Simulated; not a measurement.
# 1T-SnS2 bilayer (AA) in a perpendicular field, part 2 of 3

What dipole does a perpendicular field induce in the 1T-SnS2 bilayer (AA), and does the gap follow? A positive field points along +c.

Plane-wave DFT, PBE-D3(BJ), built-in PAW.

So far. Step 2 (Relaxation): The lattice constant a goes from 3.700 to 3.667 Å.

**3. Single point, field 0, start network**

A sawtooth potential applies the field, turning back in the middle of the vacuum. With the dipole correction the typed value is the field outside the slab. The induced dipole is small, so the SCF threshold is tight.

The cell differs from the one that the last finished run ended in (c 44.230 → 26.778 Å).

Input file input.yaml:

```yaml
crystal:
  lattice:
    - [3.6672631248, 0.0, 0.0]
    - [-1.8336315624, 3.1759430284, 0.0]
    - [0.0, 0.0, 26.7779169991]
  atoms:
    - { symbol: S, position: [0.6666666667, 0.3333333333, 0.3360978376] }
    - { symbol: Sn, position: [0.0, 0.0, 0.39145978] }
    - { symbol: S, position: [0.3333333333, 0.6666666667, 0.4467328466] }
    - { symbol: S, position: [0.6666666667, 0.3333333333, 0.5532671534] }
    - { symbol: Sn, position: [0.0, 0.0, 0.60854022] }
    - { symbol: S, position: [0.3333333333, 0.6666666667, 0.6639021624] }
kpoints:
  mp_grid: { grid: [18, 18, 1] }
  band_path:
    path: [[0, 0, 0], [0.5, 0, 0], [0.33333333, 0.33333333, 0], [0, 0, 0]]
    npoints: 16
hamiltonian:
  xc: pbe
  dispersion: d3bj
scf:
  occupations: { method: fermi_dirac, width: 0.02585 }
  convergence: { dr2_threshold: 1.0e-10 }
efield:
  axis: 3
  dipole_correction: true
  ramp_position: 0.97
  ramp_width: 0.06
  amplitude: 0
output:
  dos: { projected: true, e_range: [-6, 5] }
  write_potential: true
  write_density: true
  volumetric_format: npy
  elf: true
```

The run is started by

```bash
> dft run input.yaml --threads 4 --pin off --max-ram 8192MiB --backend cpu --events-out ev --progress --plain --runs-dir out
```

Numbers of over 12 decimals in the logs are rounded to 6 here.

The log of the run:

```text
[...]
Crystal: 6 atoms, lattice volume = 311.883 Å³
Basis set: ecut = 420 eV, 6053 PW (Γ)
Bands: 32, of which v1, the nominal top of the filled ones, is band 26 counted from 1 (25 counted from 0)
Symmetry: 6 space group operations
k-points: 37 of 324 (time reversal used)
[...]
SCF iter   1: F=—  HF=-15660.560748 eV  |F-HF|=—  |Δ(HF+E_count)|=         —  Δρ=1.02e-3  dr2=1.68e-2  ethr=1.77e-3  p=0.000 e·Å  D=2.84e-14 V/Å  ΔV_dip=-0.00 eV  dr2_dipole=1.77e-8  V_vac-E_F(+/−)=5.80/5.80 eV  ⟨swp⟩=12.5  Hψ=7669  notcnv=0
efield: sawtooth ramp at fractional position 0.9700 (set: `efield.ramp_position`, or a place that a band, a saddle search or an elastic batch's reference lends), width 0.0600; the density the first Hamiltonian is built on has a dipole p = 0.000 e·Å; the dipole correction subtracts the counter field D = 2.84e-14 V/Å, which shifts the + side's vacuum level by -0.00 eV against the − side's; the planar-averaged density in the ramp window peaks in size at 6.2e-6 e/Å³
[...]
SCF iter   2: F=—  HF=-15660.559959 eV  |F-HF|=—  |Δ(HF+E_count)|=   7.89e-4  Δρ=1.11e-3  dr2=2.64e-2  ethr=3.24e-5  p=-0.000 e·Å  D=-3.83e-5 V/Å  ΔV_dip=0.00 eV  dr2_dipole=1.14e-7  V_vac-E_F(+/−)=5.99/5.99 eV  ⟨swp⟩=3.7  Hψ=2349  notcnv=0  defer=70
[...]
SCF iter  10: F=-15660.557867 eV  HF=-15660.557867 eV  |F-HF|=5.64e-11  |Δ(HF+E_count)|=   2.01e-9  Δρ=1.30e-7  dr2=4.62e-11  ethr=1.00e-12  p=0.000 e·Å  D=2.71e-8 V/Å  ΔV_dip=-0.00 eV  dr2_dipole=1.44e-13  V_vac-E_F(+/−)=5.96/5.96 eV  ⟨swp⟩=9.4  Hψ=4704  notcnv=0
SCF 1 converged in 10 iterations: F = -15660.557867 eV  dr2 = 4.62e-11
[...]
NSCF: frozen V_eff on 49 k-points
efield: sawtooth ramp at fractional position 0.9700 (kept from the solve that this one continues, or follows in the run), width 0.0600; the density the first Hamiltonian is built on has a dipole p = 0.000 e·Å; the dipole correction subtracts the counter field D = 2.71e-8 V/Å, which shifts the + side's vacuum level by -0.00 eV against the − side's; the planar-averaged density in the ramp window peaks in size at 2.0e-8 e/Å³
[...]
SCF converged after 10 iterations
Free energy (F): -15660.557867 eV
[...]
Internal energy: -15660.557867 eV  (E = F + TS)
E sigma→0 (E₀):  -15660.557867 eV
Fermi energy:    -0.240619 eV
Dipole field:    D = -0.000000 V/Å  (p = -0.000001 e·Å, saw-weighted, corrected)
Work function:   Φ+ = 5.9591 eV   Φ− = 5.9591 eV
Levels:          The Fermi level and band energies are counted from a zero that moves with the ramp; work functions are not
[...]
--- Band table (eV; the first three rows and the last of 37) ---
  k-point 0: bands = [... 22 lower, -1.2060, -1.2060, -1.1307, -1.1307, 1.1674, 1.8166, 2.7663, 2.8021, ... 2 higher]
  k-point 1: bands = [... 22 lower, -1.3023, -1.2375, -1.1679, -1.0865, 1.3590, 1.8863, 2.9594, 3.0010, ... 2 higher]
  k-point 2: bands = [... 22 lower, -1.6373, -1.2311, -1.1331, -1.0332, 1.7149, 1.9668, 3.3554, 3.4255, ... 2 higher]
  k-point 36: bands = [... 22 lower, -2.0162, -2.0162, -1.4310, -1.4310, 1.3021, 1.8599, 4.7330, 4.7330, ... 2 higher]
```

It took 20 s on 4 threads of Arm Neoverse V1, shared host; peak memory 0.8 GiB.

Reading the cycles: dr2 is the Hartree energy of the density residual (eV), the measure of convergence; HF is the Harris–Foulkes estimate of the energy, which meets the free energy F at convergence.

This step gave:

| Property | Result |
| --- | --- |
| gap on the k-mesh | 1.518 eV |
| dipole along the normal | -6.57e-7 e·Å |
| gap along the path | 1.517 eV |
| smallest direct gap along the path | 1.734 eV |
| ionisation energy, upper face | 6.738 eV |
| electron affinity, upper face | 5.222 eV |
| gap, the smaller of path and mesh | 1.517 eV |

Running mean over a fixed 2.5 Å (it still follows the layers) of the planar mean; the ramp of the sawtooth is left out. The electron's electrostatic potential energy less the Fermi level by z:

```
z (Å)  electron's electrostatic potential energy less the Fermi level (eV)
    4                                                                 5.96
    5                                                                 5.96
    6                                                                 5.94
    7                                                                 5.45
    8                                                                 1.84
    9                                                                -2.26
   10                                                                -4.10
   11                                                                -4.09
   12                                                                -2.21
   13                                                                 1.08
   14                                                                0.529
   15                                                                -2.81
   16                                                                -4.18
   17                                                                -3.91
   18                                                                -1.52
   19                                                                 2.83
   20                                                                 5.70
   21                                                                 5.95
   22                                                                 5.96
   23                                                                 5.96
```

The density of states has structure finer than the step of the table below, so its rows give means over 0.25 eV, whole bins alone (the curve runs from -6 to 2.71 eV). Peaks (eV: height): -2.640: 11.9, -1.560: 11.3, -1.290: 12.7, -1.150: 14.3, -1.090: 19.0, -0.840: 12.2, 2.220: 10.5.

Table of density of states by energy, zero at the Fermi level of the run, which the smearing sets inside the gap; means over each step:

| energy (eV) | density of states (states/eV a cell) |
| --- | --- |
| -5.75 | 0.672 |
| -5.50 | 0.616 |
| -5.25 | 0.730 |
| -5.00 | 2.24 |
| -4.75 | 3.58 |
| -4.50 | 3.07 |
| -4.25 | 2.44 |
| -4.00 | 2.75 |
| -3.75 | 3.28 |
| -3.50 | 3.67 |
| -3.25 | 5.04 |
| -3.00 | 5.38 |
| -2.75 | 4.69 |
| -2.50 | 3.51 |
| -2.25 | 2.68 |
| -2.00 | 4.00 |
| -1.75 | 5.00 |
| -1.50 | 6.63 |
| -1.25 | 9.40 |
| -1.00 | 9.65 |
| -0.75 | 2.57 |
| -0.50 | 0 |
| -0.25 | 0 |
| 0.00 | 0 |
| 0.25 | 0 |
| 0.50 | 0 |
| 0.75 | 0.328 |
| 1.00 | 1.46 |
| 1.25 | 1.90 |
| 1.50 | 3.27 |
| 1.75 | 3.22 |
| 2.00 | 4.27 |
| 2.25 | 1.82 |
| 2.50 | 0 |

Projected DOS per atom over height of the atomic layer and energy from the Fermi level. Layers: S Sn S S Sn S from below.

Ten even steps from '0' (0.00 states/eV) to '9' (2.52 states/eV), each cell a mean:
```
000000
121121
222222
111111
000000
000000
000000
000000
101101
909909
606606
403304
202202
313313
324423
213312
212212
111111
222222
111111
000000
000000
```
Columns: height of the atomic layer (Å) from 9 to 17.8 (not evenly spaced); rows upwards: energy from the Fermi level (eV) from -5.96 to 2.68.

The electronic bands at the labelled points (eV, zero at the Fermi level of the run, which the smearing sets inside the gap):

```csv
point,band 23,band 24,band 25,band 26,band 27,band 28,band 29,band 30
Γ,-0.97,-0.97,-0.89,-0.89,1.41,2.06,3.01,3.04
halfway,-1.67,-0.99,-0.99,-0.83,1.60,1.93,4.03,4.28
M,-1.49,-1.29,-1.20,-1.00,0.74,0.89,3.87,3.99
halfway,-1.74,-1.58,-1.32,-1.09,1.45,1.58,4.75,4.97
K,-1.78,-1.78,-1.19,-1.19,1.54,2.10,4.97,4.97
halfway,-1.75,-1.59,-1.25,-0.83,2.04,2.06,4.70,4.81
Γ,-0.97,-0.97,-0.89,-0.89,1.41,2.06,3.01,3.04
```

Electrostatic potential energy in the ca plane at fractional y = 0.000, with atoms of Sn within 0.2 Å of it. With pseudopotentials it is smooth inside the atoms' cores, unlike the true potential.

Ten even steps from '0' (-18 eV) to '9' (6 eV), each cell a mean:
```
99999999999999999999850799227899999985079922
99999999999999999999862031057899999986203105
99999999999999999998876322478899999887632247
99999999999999999998777767777789999877776777
99999999999999999987677888876789998767788887
99999999999999999987777777777789998777777777
99999999999999999998877545677889999887754567
99999999999999999999874000268899999987400026
99999999999999999999850376037899999985038603
99999999999999999999740899316899999974099931
```
Columns run along c (16.0 Å, from fractional 0.07 to 0.66 of the cell; values clipped at the 3rd and 97th percentile), rows up along a (3.7 Å). Atoms in or near the plane, at fractional coordinates: Sn at (0.39, 0.00), Sn at (0.61, 0.00).

Valence density in the ca plane at fractional y = 0.000, with atoms of Sn within 0.2 Å of it. It is the smooth field of the valence electrons, not physical close to the nuclei.

Ten steps, logarithmic in the rise over the least value, from '0' (0 e/Å³) to '9' (14 e/Å³), each cell a mean:
```
00000000000000000000124798621000000012479863
00000000000000000000113566421100000012356642
00000000000000000001122233222110000112223322
00000000000000000012222111222210001222211122
00000000000000000012222111222211001222211122
00000000000000000012222111222211001222211122
00000000000000000011222222222110001122222222
00000000000000000001122444321100000112244432
00000000000000000000123687521000000012368752
00000000000000000000125899631000000012489963
```
Columns run along c (16.0 Å, from fractional 0.07 to 0.66 of the cell), rows up along a (3.7 Å). Atoms in or near the plane, at fractional coordinates: Sn at (0.39, 0.00), Sn at (0.61, 0.00).

ELF in the ca plane at fractional y = 0.000, with atoms of Sn within 0.2 Å of it. It is the smooth field of the valence electrons, not physical close to the nuclei.

Ten even steps from '0' (0.00) to '9' (0.76), each cell a mean:
```
00000000000000000000123100232100000012310023
00000000000000000012333222333210001233322233
00000000000000001346664333356641003566433335
00000000000000013689986323589973016898632358
00000000000000024799997312589984027999731258
00000000000000014799997322589984027999732258
00000000000000002467875323478762015787532347
00000000000000000123443333345421002344333334
00000000000000000001233201332100000123320123
00000000000000000000123000232000000012300023
```
Columns run along c (16.0 Å, from fractional 0.07 to 0.66 of the cell), rows up along a (3.7 Å). Atoms in or near the plane, at fractional coordinates: Sn at (0.39, 0.00), Sn at (0.61, 0.00).

The gap is 1.52 eV, with the valence edge 6.74 eV and the conduction edge 5.22 eV under the upper vacuum level.

**4. Atoms held, field 0.05 V/Å**

Changes to input.yaml since step 3:

```diff
@@ -28,5 +28,4 @@
   ramp_width: 0.06
-  amplitude: 0
+  amplitude: 0.05
 output:
-  dos: { projected: true, e_range: [-6, 5] }
   write_potential: true
@@ -34,2 +33 @@
   volumetric_format: npy
-  elf: true
```

The log of the run:

```text
[...]
Crystal: 6 atoms, lattice volume = 311.883 Å³
Basis set: ecut = 420 eV, 6053 PW (Γ)
Bands: 32, of which v1, the nominal top of the filled ones, is band 26 counted from 1 (25 counted from 0)
Symmetry: 6 space group operations
k-points: 37 of 324 (time reversal used)
[...]
k-point 0: bands = [... 22 lower, -1.2119, -1.2119, -1.1248, -1.1248, 1.1665, 1.8173, 2.7560, 2.8123, ... 2 higher]
  k-point 1: bands = [... 22 lower, -1.3035, -1.2335, -1.1735, -1.0810, 1.3580, 1.8872, 2.9500, 3.0103, ... 2 higher]
  k-point 2: bands = [... 22 lower, -1.6327, -1.2308, -1.1378, -1.0286, 1.7128, 1.9687, 3.3489, 3.4318, ... 2 higher]
  k-point 36: bands = [... 22 lower, -2.0182, -2.0161, -1.4347, -1.4258, 1.3012, 1.8607, 4.7274, 4.7371, ... 2 higher]
[key lines of the parts left out:]
SCF converged after 13 iterations
Free energy (F): -15660.558650 eV
Fermi energy:    -0.240626 eV
Dipole field:    D = 0.018181 V/Å  (p = 0.031337 e·Å, saw-weighted, corrected)
```

The job ended after 20 s (4 threads; peak memory 0.77 GiB; 78 s of CPU time).

The dipole is 0.0313 e·Å, and the gap 1.510 eV.

**5. Atoms held, field -0.05 V/Å**

Changes to input.yaml since step 4:

```diff
@@ -28,3 +28,3 @@
   ramp_width: 0.06
-  amplitude: 0.05
+  amplitude: -0.05
 output:
```

The log of the run:

```text
[...]
Crystal: 6 atoms, lattice volume = 311.883 Å³
Basis set: ecut = 420 eV, 6053 PW (Γ)
Bands: 32, of which v1, the nominal top of the filled ones, is band 26 counted from 1 (25 counted from 0)
Symmetry: 6 space group operations
k-points: 37 of 324 (time reversal used)
[...]
k-point 0: bands = [... 22 lower, -1.2119, -1.2119, -1.1248, -1.1248, 1.1665, 1.8173, 2.7560, 2.8123, ... 2 higher]
  k-point 1: bands = [... 22 lower, -1.3035, -1.2335, -1.1735, -1.0810, 1.3580, 1.8872, 2.9500, 3.0103, ... 2 higher]
  k-point 2: bands = [... 22 lower, -1.6327, -1.2308, -1.1378, -1.0286, 1.7128, 1.9687, 3.3489, 3.4318, ... 2 higher]
  k-point 36: bands = [... 22 lower, -2.0182, -2.0161, -1.4347, -1.4258, 1.3012, 1.8607, 4.7274, 4.7371, ... 2 higher]
[key lines of the parts left out:]
SCF converged after 13 iterations
Free energy (F): -15660.558650 eV
Fermi energy:    -0.240626 eV
Dipole field:    D = -0.018181 V/Å  (p = -0.031336 e·Å, saw-weighted, corrected)
```

Elapsed: 20 s, on 4 threads; peak memory 0.78 GiB; 79 s of CPU time.

The dipole is -0.0313 e·Å, and the gap 1.510 eV.

**6. Atoms held, field 0.1 V/Å**

Changes to input.yaml since step 5:

```diff
@@ -26,5 +26,5 @@
   dipole_correction: true
-  ramp_position: 0.97
-  ramp_width: 0.06
-  amplitude: -0.05
+  ramp_position: 0.9533
+  ramp_width: 0.0934
+  amplitude: 0.1
 output:
```

The log of the run:

```text
[...]
Crystal: 6 atoms, lattice volume = 311.883 Å³
Basis set: ecut = 420 eV, 6053 PW (Γ)
Bands: 32, of which v1, the nominal top of the filled ones, is band 26 counted from 1 (25 counted from 0)
Symmetry: 6 space group operations
k-points: 37 of 324 (time reversal used)
[...]
k-point 0: bands = [... 22 lower, -1.2261, -1.2261, -1.1104, -1.1104, 1.1638, 1.8192, 2.7370, 2.8309, ... 2 higher]
  k-point 1: bands = [... 22 lower, -1.3060, -1.2231, -1.1873, -1.0673, 1.3548, 1.8897, 2.9315, 3.0283, ... 2 higher]
  k-point 2: bands = [... 22 lower, -1.6208, -1.2298, -1.1500, -1.0167, 1.7068, 1.9741, 3.3336, 3.4465, ... 2 higher]
  k-point 36: bands = [... 22 lower, -2.0220, -2.0177, -1.4368, -1.4190, 1.2983, 1.8631, 4.7202, 4.7396, ... 2 higher]
[key lines of the parts left out:]
SCF converged after 12 iterations
Free energy (F): -15660.561001 eV
Fermi energy:    -0.240624 eV
Dipole field:    D = 0.036366 V/Å  (p = 0.062680 e·Å, saw-weighted, corrected)
```

Run time: 20 s. Hardware: 4 threads; peak memory 0.77 GiB.

The dipole is 0.0627 e·Å, and the gap 1.491 eV.

**7. Single point, field -0.1 V/Å**

Changes to input.yaml since step 6:

```diff
@@ -28,3 +28,3 @@
   ramp_width: 0.0934
-  amplitude: 0.1
+  amplitude: -0.1
 output:
```

The log of the run:

```text
[...]
Crystal: 6 atoms, lattice volume = 311.883 Å³
Basis set: ecut = 420 eV, 6053 PW (Γ)
Bands: 32, of which v1, the nominal top of the filled ones, is band 26 counted from 1 (25 counted from 0)
Symmetry: 6 space group operations
k-points: 37 of 324 (time reversal used)
[...]
k-point 0: bands = [... 22 lower, -1.2261, -1.2261, -1.1104, -1.1104, 1.1638, 1.8192, 2.7370, 2.8309, ... 2 higher]
  k-point 1: bands = [... 22 lower, -1.3060, -1.2231, -1.1873, -1.0673, 1.3548, 1.8897, 2.9315, 3.0283, ... 2 higher]
  k-point 2: bands = [... 22 lower, -1.6208, -1.2298, -1.1500, -1.0167, 1.7068, 1.9741, 3.3336, 3.4465, ... 2 higher]
  k-point 36: bands = [... 22 lower, -2.0220, -2.0177, -1.4368, -1.4190, 1.2983, 1.8631, 4.7202, 4.7396, ... 2 higher]
[key lines of the parts left out:]
SCF converged after 12 iterations
Free energy (F): -15660.561001 eV
Fermi energy:    -0.240624 eV
Dipole field:    D = -0.036366 V/Å  (p = -0.062680 e·Å, saw-weighted, corrected)
```

Run time: 20 s. Hardware: 4 threads; peak memory 0.78 GiB; 77 s of CPU time.

The dipole is -0.0627 e·Å, and the gap 1.491 eV.

**8. Atoms held, field 0.2 V/Å**

Changes to input.yaml since step 7:

```diff
@@ -28,3 +28,3 @@
   ramp_width: 0.0934
-  amplitude: -0.1
+  amplitude: 0.2
 output:
```

The log of the run:

```text
[...]
Crystal: 6 atoms, lattice volume = 311.883 Å³
Basis set: ecut = 420 eV, 6053 PW (Γ)
Bands: 32, of which v1, the nominal top of the filled ones, is band 26 counted from 1 (25 counted from 0)
Symmetry: 6 space group operations
k-points: 37 of 324 (time reversal used)
[...]
k-point 0: bands = [... 22 lower, -1.2630, -1.2630, -1.0728, -1.0728, 1.1534, 1.8270, 2.6947, 2.8717, ... 2 higher]
  k-point 1: bands = [... 22 lower, -1.3084, -1.2245, -1.1920, -1.0307, 1.3423, 1.8996, 2.8894, 3.0687, ... 2 higher]
  k-point 2: bands = [... 22 lower, -1.5864, -1.2259, -1.1853, -0.9827, 1.6847, 1.9936, 3.2939, 3.4841, ... 2 higher]
  k-point 36: bands = [... 22 lower, -2.0351, -2.0261, -1.4365, -1.4014, 1.2869, 1.8723, 4.7015, 4.7397, ... 2 higher]
[key lines of the parts left out:]
SCF converged after 14 iterations
Free energy (F): -15660.570404 eV
Fermi energy:    -0.240475 eV
Dipole field:    D = 0.072754 V/Å  (p = 0.125397 e·Å, saw-weighted, corrected)
```

Run time: 21 s. Hardware: 4 threads; peak memory 0.78 GiB; 83 s of CPU time.

The dipole is 0.125 e·Å, and the gap 1.432 eV.

**9. Single point, field -0.2 V/Å**

Changes to input.yaml since step 8:

```diff
@@ -28,3 +28,3 @@
   ramp_width: 0.0934
-  amplitude: 0.2
+  amplitude: -0.2
 output:
```

The log of the run:

```text
[...]
Crystal: 6 atoms, lattice volume = 311.883 Å³
Basis set: ecut = 420 eV, 6053 PW (Γ)
Bands: 32, of which v1, the nominal top of the filled ones, is band 26 counted from 1 (25 counted from 0)
Symmetry: 6 space group operations
k-points: 37 of 324 (time reversal used)
[...]
k-point 0: bands = [... 22 lower, -1.2630, -1.2630, -1.0728, -1.0728, 1.1534, 1.8270, 2.6947, 2.8717, ... 2 higher]
  k-point 1: bands = [... 22 lower, -1.3084, -1.2245, -1.1920, -1.0307, 1.3423, 1.8996, 2.8894, 3.0687, ... 2 higher]
  k-point 2: bands = [... 22 lower, -1.5864, -1.2259, -1.1853, -0.9827, 1.6847, 1.9936, 3.2939, 3.4841, ... 2 higher]
  k-point 36: bands = [... 22 lower, -2.0351, -2.0261, -1.4365, -1.4014, 1.2869, 1.8723, 4.7015, 4.7397, ... 2 higher]
[key lines of the parts left out:]
SCF converged after 14 iterations
Free energy (F): -15660.570404 eV
Fermi energy:    -0.240475 eV
Dipole field:    D = -0.072752 V/Å  (p = -0.125394 e·Å, saw-weighted, corrected)
```

Elapsed: 21 s, on 4 threads; peak memory 0.77 GiB.

The dipole is -0.125 e·Å, and the gap 1.432 eV.

[end of part 2 of 3]

[Logs are printed without paths, hosts, clocks, repeated set-up lines and the standing remarks that a program may print on its own settings, such as how far it seeks lower states.]

[Hosts, paths, dates, database ids (printed as entryN), source tags and the programs' standing remarks are cut or masked in the printed files.]

[Maps of the electrostatic potential energy from the program leave out the sawtooth potential of an applied field or a dipole correction, so their vacuum need not be flat; planar profiles and work functions include it.]
